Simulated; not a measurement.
## Simulated STM of Cu(110)-(3x1)-Pb surface alloy

Aim: Tersoff-Hamann images and vacuum spectra of Cu(110)-(3x1)-Pb surface alloy.

Program: an electronic-structure code. Level of theory: plane-wave DFT, PBE, built-in PAW, in the first sound run; inputs show where later runs differ. Results are calculated unless marked as measured.

## 1. Starting point

The cell holds 15 atoms: 14 Cu and 1 Pb. Cell: a = 3.610 Å, b = 7.658 Å, c = 22.629 Å, α = 90.0°, β = 90.0°, γ = 90.0°. Vacuum lies along c.

## 2. Relaxing the slab

The structure is relaxed first, because levels and dipoles at a surface follow the positions of the outer atoms.

Input file input.yaml:

```yaml
crystal:
  lattice:
    - [3.61, 0.0, 0.0]
    - [0.0, 7.6579664403, 0.0]
    - [0.0, 0.0, 22.6293109602]
  atoms:
    - { symbol: Cu, position: [0.0, 0.0, 0.3756190374] }
    - { symbol: Cu, position: [0.0, 0.33333333, 0.3756190374] }
    - { symbol: Cu, position: [0.0, 0.66666667, 0.3756190374] }
    - { symbol: Cu, position: [0.5, 0.16666667, 0.4320205665] }
    - { symbol: Cu, position: [0.5, 0.5, 0.4320205665] }
    - { symbol: Cu, position: [0.5, 0.83333333, 0.4320205665] }
    - { symbol: Cu, position: [0.0, 0.0, 0.4884220956] }
    - { symbol: Cu, position: [0.0, 0.33333333, 0.4884220956] }
    - { symbol: Cu, position: [0.0, 0.66666667, 0.4884220956] }
    - { symbol: Cu, position: [0.5, 0.16666667, 0.5448236246] }
    - { symbol: Cu, position: [0.5, 0.5, 0.5448236246] }
    - { symbol: Cu, position: [0.5, 0.83333333, 0.5448236246] }
    - { symbol: Cu, position: [0.0, 0.0, 0.6012251537] }
    - { symbol: Cu, position: [0.0, 0.33333333, 0.6012251537] }
    - { symbol: Pb, position: [0.0, 0.66666667, 0.6243809626] }
kpoints:
  mp_grid: { grid: [8, 4, 1] }
hamiltonian:
  xc: pbe
scf:
  occupations: { method: fermi_dirac, width: 0.1 }
  convergence: { dr2_threshold: 1.0e-08 }
efield:
  axis: 3
  dipole_correction: true
  ramp_position: 0.97
  ramp_width: 0.06
relax:
  f_tol: 0.015
  max_steps: 90
  constraints: [{ sites: [0, 1, 2, 3, 4, 5] }]
output:
  write_potential: true
  write_density: true
  volumetric_format: npy
```

Started as:

```bash
> dft run input.yaml --threads 4 --pin off --max-ram 12288MiB --backend cpu --events-out ev --progress --plain --runs-dir out
```

Numbers of over 12 decimals in the logs are rounded to 6 here.

The program printed:

```text
Engine: dft, x86_64-unknown-linux-gnu
Pseudopotentials: kind: paw
Pseudopotential: Cu, paw, valence charge 19, recommended cutoff 420 eV (normal), Cu.paw
Pseudopotential: Pb, paw, valence charge 14, recommended cutoff 420 eV (normal), Pb.paw
Functional definition: PBE
  parameter kappa = 0.804
  parameter beta = 0.066725
  exchange = pbe_x(kappa = kappa, mu = beta*pi^2/3)
  correlation = pbe_c(beta = beta)
Crystal: 15 atoms, lattice volume = 625.593 Å³
Basis set: ecut = 420 eV, 12171 PW (Γ), exchange–correlation on 50×108×320 points (8 copies of the dense FFT grid, shifted against one another)
Bands: 168, of which v1, the nominal top of the filled ones, is band 140 counted from 1 (139 counted from 0)
Symmetry: 4 space group operations
Space group: Pmm2 (ITA 25), of the structure as read, at distance tolerance 8.6e-5 Å
k-points: 15 of 32
Non-local potential: Cu, projectors of the file, l = 0: 3, l = 1: 2, l = 2: 3, l = 3: 1
Non-local potential: Pb, projectors of the file, l = 0: 2, l = 1: 2, l = 2: 2, l = 3: 2
PAW form: soft (Blöchl's): semilocal exchange-correlation on the pseudo side does not see the compensation charge
PAW one-centre angular grid: Cu, 590 points (default); XC on 64 Gauss nodes
PAW one-centre angular grid: Pb, 590 points (default); XC on 64 Gauss nodes
Initial density: superposition of atomic densities (neutral atoms: chi_scale 0, normalization atom), corrected by the library's trained network
Initial wavefunctions: pseudopotential atomic-orbital guess
Functional: x = pbe(κ = 0.804, μ = 0.219515), c = pbe(β = 0.066725)
SCF iter   1: F=—  HF=-104654.067220 eV  |F-HF|=—  |Δ(HF+E_count)|=         —  Δρ=2.20e-3  dr2=2.10e-1  ethr=1.77e-3  p=0.005 e·Å  D=1.53e-3 V/Å  ΔV_dip=-0.03 eV  dr2_dipole=4.73e-2  V_vac-E_F(+/−)=4.22/4.26 eV  ⟨swp⟩=8.3  Hψ=11344  notcnv=0  defer=143
efield: sawtooth ramp at fractional position 0.9700 (set: `efield.ramp_position`, or a place that a band, a saddle search or an elastic batch's reference lends), width 0.0600; the density the first Hamiltonian is built on has a dipole p = 0.005 e·Å; the dipole correction subtracts the counter field D = 1.53e-3 V/Å, which shifts the + side's vacuum level by -0.03 eV against the − side's; the planar-averaged density in the ramp window peaks in size at 5.4e-6 e/Å³
preconditioner: auto → LDOS  [metal: Δε(μ)=0.037 eV  Ē_g=8.353 eV  σ=0.100 eV  W_gap=0.09  n_scr=142 (ndim 8)  ℏωp=19.2 eV  f_vac=0.640  D(μ)=5.87/eV (n_scr^D=22)  β→1.0]
SCF iter   2: F=—  HF=-104654.088681 eV  |F-HF|=—  |Δ(HF+E_count)|=   2.15e-2  Δρ=3.88e-3  dr2=7.03e-2  ethr=7.48e-5  p=0.039 e·Å  D=1.12e-2 V/Å  ΔV_dip=-0.25 eV  dr2_dipole=4.41e-5  V_vac-E_F(+/−)=4.20/4.46 eV  ⟨swp⟩=2.3  Hψ=4372  notcnv=0  defer=220
SCF iter   3: F=—  HF=-104654.075520 eV  |F-HF|=—  |Δ(HF+E_count)|=   1.32e-2  Δρ=6.66e-4  dr2=4.80e-3  ethr=2.51e-5  p=0.037 e·Å  D=1.06e-2 V/Å  ΔV_dip=-0.24 eV  dr2_dipole=1.11e-5  V_vac-E_F(+/−)=4.21/4.45 eV  ⟨swp⟩=2.0  Hψ=3423  notcnv=0  defer=220
SCF iter   4: F=—  HF=-104654.075943 eV  |F-HF|=—  |Δ(HF+E_count)|=   4.23e-4  Δρ=6.20e-4  dr2=1.98e-3  ethr=1.71e-6  p=0.036 e·Å  D=1.05e-2 V/Å  ΔV_dip=-0.24 eV  dr2_dipole=1.69e-4  V_vac-E_F(+/−)=4.19/4.43 eV  ⟨swp⟩=2.5  Hψ=3881  notcnv=0  defer=220
SCF iter   5: F=—  HF=-104654.075947 eV  |F-HF|=—  |Δ(HF+E_count)|=   3.58e-6  Δρ=3.30e-4  dr2=5.29e-4  ethr=7.06e-7  p=0.039 e·Å  D=1.13e-2 V/Å  ΔV_dip=-0.26 eV  dr2_dipole=4.63e-5  V_vac-E_F(+/−)=4.19/4.44 eV  ⟨swp⟩=2.0  Hψ=3405  notcnv=0  defer=220
SCF iter   6: F=—  HF=-104654.075937 eV  |F-HF|=—  |Δ(HF+E_count)|=   9.74e-6  Δρ=6.40e-5  dr2=3.05e-5  ethr=1.89e-7  p=0.040 e·Å  D=1.15e-2 V/Å  ΔV_dip=-0.26 eV  dr2_dipole=1.56e-6  V_vac-E_F(+/−)=4.19/4.45 eV  ⟨swp⟩=2.0  Hψ=3398  notcnv=0  defer=220
SCF iter   7: F=—  HF=-104654.075964 eV  |F-HF|=—  |Δ(HF+E_count)|=   2.68e-5  Δρ=3.49e-5  dr2=7.87e-6  ethr=1.09e-8  p=0.040 e·Å  D=1.17e-2 V/Å  ΔV_dip=-0.26 eV  dr2_dipole=8.06e-7  V_vac-E_F(+/−)=4.19/4.45 eV  ⟨swp⟩=2.7  Hψ=3634  notcnv=0  defer=220
SCF iter   8: F=—  HF=-104654.075822 eV  |F-HF|=—  |Δ(HF+E_count)|=   1.42e-4  Δρ=2.42e-5  dr2=3.37e-6  ethr=2.81e-9  p=0.041 e·Å  D=1.18e-2 V/Å  ΔV_dip=-0.27 eV  dr2_dipole=1.09e-7  V_vac-E_F(+/−)=4.19/4.45 eV  ⟨swp⟩=2.0  Hψ=3530  notcnv=0  defer=217
SCF iter   9: F=—  HF=-104654.075823 eV  |F-HF|=—  |Δ(HF+E_count)|=   1.51e-6  Δρ=6.94e-6  dr2=2.99e-7  ethr=1.20e-9  p=0.041 e·Å  D=1.18e-2 V/Å  ΔV_dip=-0.27 eV  dr2_dipole=1.44e-8  V_vac-E_F(+/−)=4.19/4.45 eV  ⟨swp⟩=2.0  Hψ=3385  notcnv=0  defer=217
SCF iter  10: F=—  HF=-104654.075823 eV  |F-HF|=—  |Δ(HF+E_count)|=   3.51e-7  Δρ=4.24e-6  dr2=9.07e-8  ethr=1.07e-10  p=0.041 e·Å  D=1.18e-2 V/Å  ΔV_dip=-0.27 eV  dr2_dipole=2.16e-9  V_vac-E_F(+/−)=4.19/4.45 eV  ⟨swp⟩=2.1  Hψ=3545  notcnv=0  defer=217
SCF iter  11: F=—  HF=-104654.075824 eV  |F-HF|=—  |Δ(HF+E_count)|=   2.25e-7  Δρ=2.22e-6  dr2=2.12e-8  ethr=3.24e-11  p=0.041 e·Å  D=1.18e-2 V/Å  ΔV_dip=-0.27 eV  dr2_dipole=1.90e-9  V_vac-E_F(+/−)=4.19/4.45 eV  ⟨swp⟩=2.1  Hψ=3499  notcnv=0  defer=217
SCF iter  12: F=-104654.075824 eV  HF=-104654.075824 eV  |F-HF|=1.07e-7  |Δ(HF+E_count)|=   2.01e-7  Δρ=9.17e-7  dr2=4.00e-9  ethr=3.57e-12  p=0.041 e·Å  D=1.18e-2 V/Å  ΔV_dip=-0.27 eV  dr2_dipole=1.19e-10  V_vac-E_F(+/−)=4.19/4.45 eV  ⟨swp⟩=9.1  Hψ=15970  notcnv=0
SCF 1 converged in 12 iterations: F = -104654.075824 eV  dr2 = 4.00e-9
  greatest PAW one-centre occupation: 1.000 electrons in one spin orbital (limit 2), on the Cu atom at site 1 (counted from 0), in its partial waves of l = 0
relax step   1: F+E_penalty+E_count = -104654.07582395 eV  Δ(F+E_penalty+E_count) = +0.000e0 eV  max|allowed force component| = 6.653e-1 eV/Å  Δτ_max = 0.0000 Å  (12 SCF iters, accepted)
Initial density: handed on by an earlier stage of this run
Initial wavefunctions: those handed on with the density
iter 1 solved again at ethr=1.13e-5 eV; its pass at ethr=3.10e-3 eV (dr2=3.16e-2 eV) is discarded
SCF iter   1: F=—  HF=-104654.181182 eV  |F-HF|=—  |Δ(HF+E_count)|=         —  Δρ=2.14e-3  dr2=2.66e-2  ethr=1.13e-5  p=0.041 e·Å  D=1.18e-2 V/Å  ΔV_dip=-0.27 eV  dr2_dipole=1.86e-3  V_vac-E_F(+/−)=4.18/4.44 eV  ⟨swp⟩=2.0  Hψ=11171  notcnv=0  defer=136
[...]
SCF iter   1: F=—  HF=-104654.203916 eV  |F-HF|=—  |Δ(HF+E_count)|=         —  Δρ=9.36e-4  dr2=2.84e-3  ethr=9.10e-6  p=0.051 e·Å  D=1.48e-2 V/Å  ΔV_dip=-0.34 eV  dr2_dipole=1.05e-4  V_vac-E_F(+/−)=4.11/4.45 eV  ⟨swp⟩=3.3  Hψ=4850  notcnv=0  defer=217
efield: sawtooth ramp at fractional position 0.9700 (set: `efield.ramp_position`, or a place that a band, a saddle search or an elastic batch's reference lends), width 0.0600; the density the first Hamiltonian is built on has a dipole p = 0.051 e·Å; the dipole correction subtracts the counter field D = 1.48e-2 V/Å, which shifts the + side's vacuum level by -0.34 eV against the − side's; the planar-averaged density in the ramp window peaks in size at 8.0e-6 e/Å³
preconditioner: auto → LDOS  [metal: Δε(μ)=0.010 eV  Ē_g=8.356 eV  σ=0.100 eV  W_gap=0.02  n_scr=142 (ndim 8)  ℏωp=19.2 eV  f_vac=0.635  D(μ)=5.82/eV (n_scr^D=22)  β→1.0]
SCF iter   2: F=—  HF=-104654.202967 eV  |F-HF|=—  |Δ(HF+E_count)|=   9.50e-4  Δρ=5.73e-4  dr2=1.47e-3  ethr=1.02e-6  p=0.049 e·Å  D=1.43e-2 V/Å  ΔV_dip=-0.32 eV  dr2_dipole=2.79e-6  V_vac-E_F(+/−)=4.12/4.45 eV  ⟨swp⟩=2.0  Hψ=4841  notcnv=0  defer=218
SCF iter   3: F=—  HF=-104654.202893 eV  |F-HF|=—  |Δ(HF+E_count)|=   7.35e-5  Δρ=6.31e-4  dr2=1.49e-3  ethr=5.26e-7  p=0.051 e·Å  D=1.46e-2 V/Å  ΔV_dip=-0.33 eV  dr2_dipole=4.81e-7  V_vac-E_F(+/−)=4.12/4.45 eV  ⟨swp⟩=2.0  Hψ=4386  notcnv=0  defer=218
SCF iter   4: F=—  HF=-104654.202647 eV  |F-HF|=—  |Δ(HF+E_count)|=   2.46e-4  Δρ=2.17e-4  dr2=1.83e-4  ethr=5.26e-7  p=0.050 e·Å  D=1.46e-2 V/Å  ΔV_dip=-0.33 eV  dr2_dipole=2.42e-7  V_vac-E_F(+/−)=4.12/4.45 eV  ⟨swp⟩=2.0  Hψ=3208  notcnv=0  defer=218
SCF iter   5: F=—  HF=-104654.202633 eV  |F-HF|=—  |Δ(HF+E_count)|=   1.42e-5  Δρ=9.49e-5  dr2=3.33e-5  ethr=6.53e-8  p=0.050 e·Å  D=1.46e-2 V/Å  ΔV_dip=-0.33 eV  dr2_dipole=7.98e-10  V_vac-E_F(+/−)=4.12/4.45 eV  ⟨swp⟩=2.0  Hψ=3775  notcnv=0  defer=218
SCF iter   6: F=—  HF=-104654.202633 eV  |F-HF|=—  |Δ(HF+E_count)|=   5.03e-7  Δρ=1.74e-5  dr2=1.45e-6  ethr=1.19e-8  p=0.050 e·Å  D=1.45e-2 V/Å  ΔV_dip=-0.33 eV  dr2_dipole=5.18e-8  V_vac-E_F(+/−)=4.12/4.45 eV  ⟨swp⟩=2.0  Hψ=3446  notcnv=0  defer=218
SCF iter   7: F=—  HF=-104654.202490 eV  |F-HF|=—  |Δ(HF+E_count)|=   1.43e-4  Δρ=9.63e-6  dr2=4.10e-7  ethr=5.19e-10  p=0.050 e·Å  D=1.45e-2 V/Å  ΔV_dip=-0.33 eV  dr2_dipole=1.73e-8  V_vac-E_F(+/−)=4.12/4.45 eV  ⟨swp⟩=2.5  Hψ=4497  notcnv=0  defer=217
SCF iter   8: F=—  HF=-104654.202490 eV  |F-HF|=—  |Δ(HF+E_count)|=   2.29e-7  Δρ=5.45e-6  dr2=1.49e-7  ethr=1.46e-10  p=0.050 e·Å  D=1.45e-2 V/Å  ΔV_dip=-0.33 eV  dr2_dipole=8.55e-9  V_vac-E_F(+/−)=4.12/4.45 eV  ⟨swp⟩=2.0  Hψ=3407  notcnv=0  defer=217
SCF iter   9: F=—  HF=-104654.202490 eV  |F-HF|=—  |Δ(HF+E_count)|=   2.72e-8  Δρ=1.44e-6  dr2=1.72e-8  ethr=5.34e-11  p=0.050 e·Å  D=1.45e-2 V/Å  ΔV_dip=-0.33 eV  dr2_dipole=1.70e-9  V_vac-E_F(+/−)=4.12/4.45 eV  ⟨swp⟩=2.0  Hψ=3334  notcnv=0  defer=217
SCF iter  10: F=-104654.202490 eV  HF=-104654.202490 eV  |F-HF|=2.32e-8  |Δ(HF+E_count)|=   1.78e-8  Δρ=6.73e-7  dr2=2.23e-9  ethr=3.57e-12  p=0.050 e·Å  D=1.45e-2 V/Å  ΔV_dip=-0.33 eV  dr2_dipole=8.95e-11  V_vac-E_F(+/−)=4.12/4.45 eV  ⟨swp⟩=9.1  Hψ=15665  notcnv=0
SCF 4 converged in 10 iterations: F = -104654.202490 eV  dr2 = 2.23e-9
  greatest PAW one-centre occupation: 1.000 electrons in one spin orbital (limit 2), on the Cu atom at site 2 (counted from 0), in its partial waves of l = 0
relax step   4: F+E_penalty+E_count = -104654.20249024 eV  Δ(F+E_penalty+E_count) = -2.060e-3 eV  max|allowed force component| = 5.072e-3 eV/Å  Δτ_max = 0.0147 Å  (10 SCF iters, accepted)
NSCF: frozen V_eff on 15 k-points
the band table was solved once a step of the walk had ended and its energy, with any forces and stress, was formed, with the checks that follow a solve (12227 applications of the Hamiltonian). They found nothing against the state; the energy, forces and stress were not computed again (output.eigenvalues in the input reference)
SCF converged after 10 iterations
Free energy (F): -104654.202490 eV
Harris-Foulkes:  -104654.202490 eV  (|F-HF|=2.32e-8)
Internal energy: -104654.011576 eV  (E = F + TS)
E sigma→0 (E₀):  -104654.107033 eV
Entropy (-TS):   -0.190914 eV (-12.728 meV/atom)
Fermi energy:    2.013941 eV
Dipole field:    D = 0.014527 V/Å  (p = 0.050222 e·Å, saw-weighted, corrected)
Work function:   Φ+ = 4.1187 eV   Φ− = 4.4474 eV
Levels:          The Fermi level and band energies are counted from a zero that moves with the ramp; work functions are not
--- Per-component energies (eV) ---
  E_band       = -9047.512670
  E_kinetic    = 4483.295105
  E_local      = -555371.871757  (includes V_loc(G=0)·N_el)
  E_nonlocal   = 5834.591002
  E_hartree    = 272225.127226
  E_xc         = -1462.464141
  E_vxc        = -1733.845194  (∫ρ·V_xc dr)
  E_paw        = -33713.141859  (= ΣΔE_a)
  E_vpaw       = -6711.016232  (= ΣTr[D̂ρ^β])
  E_aug_tail   = 0.003841  (compensation charges beyond the density's cutoff)
  E_efield     = 0.000365  (sawtooth field / dipole correction)
  E_vefield    = 1.092287  (∫n·V_field dr)
  E_ewald      = 203350.448643
  E_smearing   = -0.190914  (= −TS)
  E_closure    = -0.000000  (closes the sum)
  Σ components = -104654.202490   (vs F -104654.202490, Δ=0.00e0)
--- Forces (eV/Å), atoms counted from 1 ---
  atom   1  Cu     0.00000000    -0.02447102     0.30683382
  atom   2  Cu     0.00000000     0.02447102     0.30683382
  atom   3  Cu     0.00000000     0.00000000     0.38100635
  atom   4  Cu    -0.00000000     0.00000000    -0.36608315
  atom   5  Cu    -0.00000000     0.04198257    -0.31281849
  atom   6  Cu    -0.00000000    -0.04198257    -0.31281849
  atom   7  Cu     0.00000000    -0.00367000     0.00250927
  atom   8  Cu     0.00000000     0.00367000     0.00250927
  atom   9  Cu    -0.00000000     0.00000000    -0.00112202
  atom  10  Cu     0.00000000     0.00000000     0.00068793
  atom  11  Cu     0.00000000    -0.00428393    -0.00401218
  atom  12  Cu    -0.00000000     0.00428393    -0.00401218
  atom  13  Cu     0.00000000     0.00507245    -0.00105104
  atom  14  Cu    -0.00000000    -0.00507245    -0.00105104
  atom  15  Pb     0.00000000     0.00000000     0.00259447
  max |Σ_I F_I| component: 6.34e-6 eV/Å
--- Band table (eV; the first three rows and the last of 15) ---
  k-point 0: bands = [... 136 lower, 0.6166, 0.6707, 1.1850, 1.5520, 2.0239, 3.2921, 4.0194, 4.5311, ... 24 higher]
  k-point 1: bands = [... 136 lower, 0.7907, 1.0083, 1.1365, 1.6081, 2.5425, 3.1194, 3.4691, 3.9843, ... 24 higher]
  k-point 2: bands = [... 136 lower, 0.8443, 1.5649, 1.8046, 1.8539, 2.2591, 2.5430, 3.0630, 3.6066, ... 24 higher]
  k-point 14: bands = [... 136 lower, 1.2100, 1.2632, 1.5900, 1.6406, 1.8413, 2.3461, 2.5814, 2.9353, ... 24 higher]
--- Relaxed structure (4 steps of the walk, 4 accepted, 0 SCFs on fresh bases) ---
  F+E_penalty+E_count = -104654.20249024 eV   max|allowed force component| = 5.072e-3 eV/Å
  atoms:
    - { symbol: Cu, position: [0.0, 1.6666666713405223e-9, 0.375619] }
    - { symbol: Cu, position: [0.0, 0.333333, 0.375619] }
    - { symbol: Cu, position: [0.0, 0.666667, 0.375619] }
    - { symbol: Cu, position: [0.5, 0.166667, 0.432021] }
    - { symbol: Cu, position: [0.5, 0.500000, 0.432021] }
    - { symbol: Cu, position: [0.5, 0.833333, 0.432021] }
    - { symbol: Cu, position: [-3.182991587042184e-19, -0.00130273, 0.488117] }
    - { symbol: Cu, position: [-3.182991587042184e-19, 0.334636, 0.488117] }
    - { symbol: Cu, position: [2.1397201290018878e-18, 0.666667, 0.490472] }
    - { symbol: Cu, position: [0.5, 0.166667, 0.545774] }
    - { symbol: Cu, position: [0.5, 0.500412, 0.547028] }
    - { symbol: Cu, position: [0.5, 0.832921, 0.547028] }
    - { symbol: Cu, position: [-3.0210459157332085e-18, 0.00521774, 0.598331] }
    - { symbol: Cu, position: [-3.0210459157332085e-18, 0.328116, 0.598331] }
    - { symbol: Pb, position: [1.0580241849612122e-17, 0.666667, 0.634516] }
```

It took 2.6 min on 4 threads of Intel Xeon Platinum 8488C (Sapphire Rapids), shared host; peak memory 2.8 GiB; 10 min of CPU time.

Step by step:

```csv
step,energy less that of the first step (eV),largest force component (eV/Å)
1,0.0000,0.6653
2,-0.1009,0.2477
3,-0.1246,0.0667
4,-0.1267,0.0051
```

The run keeps the 4 symmetry operations that it works with, so distortions that break them were not tested.

The atoms that moved most (Å):

```csv
atom,dx,dy,dz,length
Pb15,0.000,0.000,0.229,0.229
Cu13,0.000,0.040,-0.065,0.077
Cu14,0.000,-0.040,-0.065,0.077
Cu11,0.000,0.003,0.050,0.050
Cu12,0.000,-0.003,0.050,0.050
Cu9,0.000,0.000,0.046,0.046
Cu10,0.000,0.000,0.022,0.022
Cu8,0.000,0.010,-0.007,0.012
```

Numbers from this step:

| Item | Value |
| --- | --- |
| energy at zero smearing | -104654.1070 eV |
| work function, upper face | 4.119 eV |
| work function, lower face | 4.447 eV |
| dipole along the normal | 0.05022 e·Å |
| step between the vacuum levels | -0.3287 eV |

The relaxation took 4 steps and lowered the energy by 0.13 eV; the largest force on the free atoms ends at 0.0051 eV/Å.

The work function of the upper face is 4.12 eV.

[end of part 1 of 3]

[Logs are printed without paths, hosts, clocks, repeated set-up lines and the standing remarks that a program may print on its own settings, such as how far it seeks lower states.]

[Hosts, paths, dates, database ids (printed as entryN), source tags and the programs' standing remarks are cut or masked in the printed files.]
